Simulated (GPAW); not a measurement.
# 2H-TiCl2 monolayer in an electric field

How does 2H-TiCl2 monolayer screen a perpendicular field?

Program: GPAW 26.7.0. Level of theory: GPAW, PAW setups; layer in a repeated cell with vacuum, relaxation of atoms and in-plane cell, in the first sound run; inputs show where later runs differ. Results are calculated unless marked as measured.

### 1. The structure

The cell holds 3 atoms: 2 Cl and 1 Ti. Cell: a = 3.377 Å, b = 3.377 Å, c = 21.319 Å, α = 90.0°, β = 90.0°, γ = 120.0°. Vacuum lies along c.

### 2. Relaxing the atoms

Forces are removed first; all later runs use this geometry.

run.py

```python
import json
import numpy as np
from ase import Atoms
from ase.filters import FrechetCellFilter
from ase.optimize import BFGS
from gpaw import GPAW, PW

slab = Atoms(
    ['Cl', 'Ti', 'Cl'],
    positions=[
        [-0.00000, 1.94946, 9.00000],
        [0.00000, 0.00000, 10.65928],
        [-0.00000, 1.94946, 12.31856]],
    cell=[[3.37656, 0.0, 0.0], [-1.68828, 2.92419, 0.0], [0.0, 0.0, 21.3186]],
    pbc=[True, True, True])

slab.calc = GPAW(mode=PW(600), xc='PBE', kpts={'size': (9, 9, 1), 'gamma': True},
                 occupations={'name': 'fermi-dirac', 'width': 0.05}, nbands='160%',
                 convergence={'density': 1e-05}, maxiter=200,
                 symmetry={'tolerance': 1e-3}, txt='slab.txt')
result = {}
# The in-plane cell is free; stress needs a cell that repeats along all three vectors
path = []
opt = BFGS(FrechetCellFilter(slab, mask=[1, 1, 0, 0, 0, 1]), maxstep=0.2)
opt.attach(lambda: path.append((slab.get_potential_energy(), slab.positions.tolist(), slab.get_forces().tolist())))
result['relaxed'] = bool(opt.run(fmax=0.02, steps=45))
result['path'] = path
result['cell'] = slab.cell.tolist()
print('in-plane lattice', slab.cell.cellpar().round(4)[[0, 1, 5]])
energy = slab.get_potential_energy()
fermi = slab.calc.get_fermi_level()
v = slab.calc.get_electrostatic_potential().mean((0, 1)) - fermi
n = slab.calc.get_pseudo_density().mean((0, 1))
L = slab.cell[2, 2]
z = np.arange(len(v)) * L / len(v)
low, high = slab.positions[:, 2].min(), slab.positions[:, 2].max()
below, above = np.interp([low - 6.8, high + 6.8], z, v)
slopes = [np.interp(x, z, np.gradient(v, z)) for x in (low - 6.8, high + 6.8)]
eps = np.array([[slab.calc.get_eigenvalues(k, s) for k in range(len(slab.calc.get_ibz_k_points()))]
                for s in range(slab.calc.get_number_of_spins())]) - fermi
top, bottom = eps[eps < 0].max(), eps[eps > 0].min()
dipole = slab.get_dipole_moment()[2]
print(f'energy {energy:.4f} eV, Fermi level {fermi:.4f} eV, dipole {dipole:.5f} e A')
print(f'potential 6.8 A off the faces, from the Fermi level: lower {below:.4f} eV, upper {above:.4f} eV')
print(f'slope of the potential there: lower {slopes[0]:.5f}, upper {slopes[1]:.5f} eV/A')
print(f'nearest levels on the mesh: {top:.4f} and {bottom:.4f} eV')
print('magnetic moment', round(slab.get_magnetic_moment(), 3))
result.update(energy=energy, fermi=fermi, dipole=dipole, below=below, above=above, slopes=slopes, edges=[top, bottom],
              z=z.tolist(), v=v.tolist(), n=n.tolist(), positions=slab.positions.tolist(),
              forces=slab.get_forces(apply_constraint=False).tolist(), moments=slab.get_magnetic_moments().tolist())
json.dump(result, open('result.json', 'w'))
```

The run is started by

```console
$ OMP_NUM_THREADS=1 OPENBLAS_NUM_THREADS=1 python run.py
```

Output:

```text
Step          Energy          fmax
BFGS:    0      -14.712197        0.855601
BFGS:    1      -14.747866        0.740450
BFGS:    2      -14.840765        0.257374
BFGS:    3      -14.846671        0.087370
BFGS:    4      -14.846723        0.064708
BFGS:    5      -14.846750        0.065272
BFGS:    6      -14.846787        0.048196
BFGS:    7      -14.846807        0.016434
in-plane lattice [  3.2724   3.2724 120.    ]
energy -14.8468 eV, Fermi level -0.6283 eV, dipole -0.00041 e A
potential 6.8 A off the faces, from the Fermi level: lower 3.8332 eV, upper 3.8350 eV
slope of the potential there: lower -0.00040, upper -0.00038 eV/A
nearest levels on the mesh: -0.4194 and 0.5025 eV
magnetic moment 0.0
```

The job ended after 3.8 min (1 thread of Arm Neoverse V1, shared host; peak memory 0.35 GiB).

This run has no spin polarisation, although Ti can carry a moment.

Numbers from this step:

```yaml
dipole_along_the_normal: -4.07e-4 e·Å
levels_nearest_the_fermi_level_on_the_mesh: -0.4194, 0.5025 eV from the Fermi level
```

The electrostatic potential energy of an electron (without an applied field's), less the Fermi level, planar mean by z:

```
z (Å)  electrostatic potential energy of an electron (without an applied field's), less the Fermi level, planar mean (eV)
    0                                                                                                                3.83
    1                                                                                                                3.83
    2                                                                                                                3.83
    3                                                                                                                3.83
    4                                                                                                                3.83
    5                                                                                                                3.83
    6                                                                                                                3.83
    7                                                                                                                3.79
    8                                                                                                                2.58
    9                                                                                                               -18.3
   10                                                                                                               -6.19
   11                                                                                                               -11.9
   12                                                                                                               -14.3
   13                                                                                                              0.0919
   14                                                                                                                3.71
   15                                                                                                                3.83
   16                                                                                                                3.84
   17                                                                                                                3.84
   18                                                                                                                3.84
   19                                                                                                                3.83
   20                                                                                                                3.83
   21                                                                                                                3.83
```

The pseudo valence density, planar mean oscillates, so the rows of the table below give means over windows of 0.5 Å about each position, cut where the curve ends. Its maxima inside the range that stand out by 2 % of the span (Å: e/Å³): 9.38: 0.550, 10.57: 1.31, 11.94: 0.550. Its minima: 9.89: 0.382, 11.43: 0.382.

Table of pseudo valence density, planar mean by z; means over each step:

```
z (Å)  pseudo valence density, planar mean (e/Å³)
  6.0                                      1.2e-4
  6.5                                      5.8e-4
  7.0                                     0.00312
  7.5                                      0.0176
  8.0                                      0.0958
  8.5                                       0.344
  9.0                                       0.495
  9.5                                       0.498
 10.0                                       0.474
 10.5                                        1.11
 11.0                                       0.851
 11.5                                       0.426
 12.0                                       0.519
 12.5                                       0.472
 13.0                                       0.237
 13.5                                      0.0525
 14.0                                     0.00934
 14.5                                     0.00169
 15.0                                      3.2e-4
 15.5                                      6.5e-5
```

The relaxation lowered the energy of the cell by 0.135 eV (energies extrapolated to zero smearing; the optimiser's log prints free energies). The largest force left on a free atom is 0.016 eV/Å.

### 3. Plane waves, PBE

The work function is the vacuum plateau of the electrostatic potential less the Fermi level; a dipole layer lets the two faces have plateaus of their own.

This step: GPAW, PAW setups; slab in vacuum (GPAW 26.7.0).

The cell differs from the one that the last finished run ended in (c 21.319 → 21.172 Å).

run.py, as its differences from that of step 2:

```diff
@@ -3,4 +3,2 @@
 from ase import Atoms
-from ase.filters import FrechetCellFilter
-from ase.optimize import BFGS
 from gpaw import GPAW, PW
@@ -10,21 +8,14 @@
     positions=[
-        [-0.00000, 1.94946, 9.00000],
-        [0.00000, 0.00000, 10.65928],
-        [-0.00000, 1.94946, 12.31856]],
-    cell=[[3.37656, 0.0, 0.0], [-1.68828, 2.92419, 0.0], [0.0, 0.0, 21.3186]],
-    pbc=[True, True, True])
+        [-0.00000, 1.88930, 9.00000],
+        [-0.00000, -0.00000, 10.58613],
+        [-0.00000, 1.88930, 12.17226]],
+    cell=[[3.27236, 0.0, 0.0], [-1.63618, 2.83395, 0.0], [0.0, 0.0, 21.1723]],
+    pbc=[True, True, False])
 
-slab.calc = GPAW(mode=PW(600), xc='PBE', kpts={'size': (9, 9, 1), 'gamma': True},
+slab.calc = GPAW(mode=PW(400), xc='PBE', kpts={'size': (9, 9, 1), 'gamma': True},
                  occupations={'name': 'fermi-dirac', 'width': 0.05}, nbands='160%',
                  convergence={'density': 1e-05}, maxiter=200,
+                 poissonsolver={'dipolelayer': 'xy'},
                  symmetry={'tolerance': 1e-3}, txt='slab.txt')
 result = {}
-# The in-plane cell is free; stress needs a cell that repeats along all three vectors
-path = []
-opt = BFGS(FrechetCellFilter(slab, mask=[1, 1, 0, 0, 0, 1]), maxstep=0.2)
-opt.attach(lambda: path.append((slab.get_potential_energy(), slab.positions.tolist(), slab.get_forces().tolist())))
-result['relaxed'] = bool(opt.run(fmax=0.02, steps=45))
-result['path'] = path
-result['cell'] = slab.cell.tolist()
-print('in-plane lattice', slab.cell.cellpar().round(4)[[0, 1, 5]])
 energy = slab.get_potential_energy()
```

Output:

```text
energy -14.7293 eV, Fermi level -0.6029 eV, dipole -0.00041 e A
potential 6.8 A off the faces, from the Fermi level: lower 3.8276 eV, upper 3.8359 eV
slope of the potential there: lower -0.00003, upper 0.00003 eV/A
nearest levels on the mesh: -0.4191 and 0.5021 eV
magnetic moment 0.0
```

It took 20 s on 1 thread; peak memory 0.18 GiB.

Numbers from this step:

| Property | Result |
| --- | --- |
| levels nearest the Fermi level on the mesh | -0.4191, 0.5021 eV from the Fermi level |
| upper work function | 3.836 eV |
| lower work function | 3.828 eV |
| upper ionisation energy | 4.255 eV |

Table of electrostatic potential energy of an electron (without an applied field's), less the Fermi level, planar mean by z:

```
z (Å)  electrostatic potential energy of an electron (without an applied field's), less the Fermi level, planar mean (eV)
  0.0                                                                                                                3.83
  0.5                                                                                                                3.83
  1.0                                                                                                                3.83
  1.5                                                                                                                3.83
  2.0                                                                                                                3.83
  2.5                                                                                                                3.83
  3.0                                                                                                                3.83
  3.5                                                                                                                3.83
  4.0                                                                                                                3.83
  4.5                                                                                                                3.83
  5.0                                                                                                                3.83
  5.5                                                                                                                3.83
  6.0                                                                                                                3.82
  6.5                                                                                                                3.82
  7.0                                                                                                                3.77
  7.5                                                                                                                3.53
  8.0                                                                                                                2.22
  8.5                                                                                                               -4.80
  9.0                                                                                                               -18.9
  9.5                                                                                                               -7.36
 10.0                                                                                                               -7.19
 10.5                                                                                                               -16.0
 11.0                                                                                                               -10.3
 11.5                                                                                                               -5.41
 12.0                                                                                                               -16.5
 12.5                                                                                                               -10.3
 13.0                                                                                                               0.900
 13.5                                                                                                                3.31
 14.0                                                                                                                3.74
 14.5                                                                                                                3.82
 15.0                                                                                                                3.83
 15.5                                                                                                                3.83
 16.0                                                                                                                3.84
 16.5                                                                                                                3.84
 17.0                                                                                                                3.84
 17.5                                                                                                                3.84
 18.0                                                                                                                3.84
 18.5                                                                                                                3.84
 19.0                                                                                                                3.84
 19.5                                                                                                                3.84
 20.0                                                                                                                3.84
 20.5                                                                                                                3.84
 21.0                                                                                                                3.83
```

The pseudo valence density, planar mean oscillates, so the rows of the table below give means over windows of 0.5 Å about each position, cut where the curve ends. Its maxima inside the range that stand out by 2 % of the span (Å: e/Å³): 9.29: 0.550, 10.59: 1.35, 11.88: 0.550. Its minima: 9.72: 0.394, 11.45: 0.394.

The pseudo valence density, planar mean by z; means over each step:

z (Å), pseudo valence density, planar mean (e/Å³) and a bar:
```
      5.5       0.00 
      6.0       0.00 
      6.5       0.00 
      7.0       0.00 
      7.5       0.02 #
      8.0       0.12 ###
      8.5       0.38 ##########
      9.0       0.50 #############
      9.5       0.48 #############
     10.0       0.55 ###############
     10.5       1.14 ##############################
     11.0       0.75 ####################
     11.5       0.44 ############
     12.0       0.51 ##############
     12.5       0.46 ############
     13.0       0.19 #####
     13.5       0.04 #
     14.0       0.01 
     14.5       0.00 
     15.0       0.00 
     15.5       0.00
```

The layer is gapped, so the Fermi level lies somewhere inside the gap, set by smearing and numerics, and these work functions are no property of the material; the band edges below the vacuum level are. The potential is flat to 2.8e-5 eV/Å where it is read, so the vacuum is wide enough.

(Continued in part 2 of 3.)

[Logs are printed without paths, hosts, clocks, repeated set-up lines and the standing remarks that a program may print on its own settings, such as how far it seeks lower states.]

[Hosts, paths, dates, database ids (printed as entryN), source tags and the programs' standing remarks are cut or masked in the printed files.]
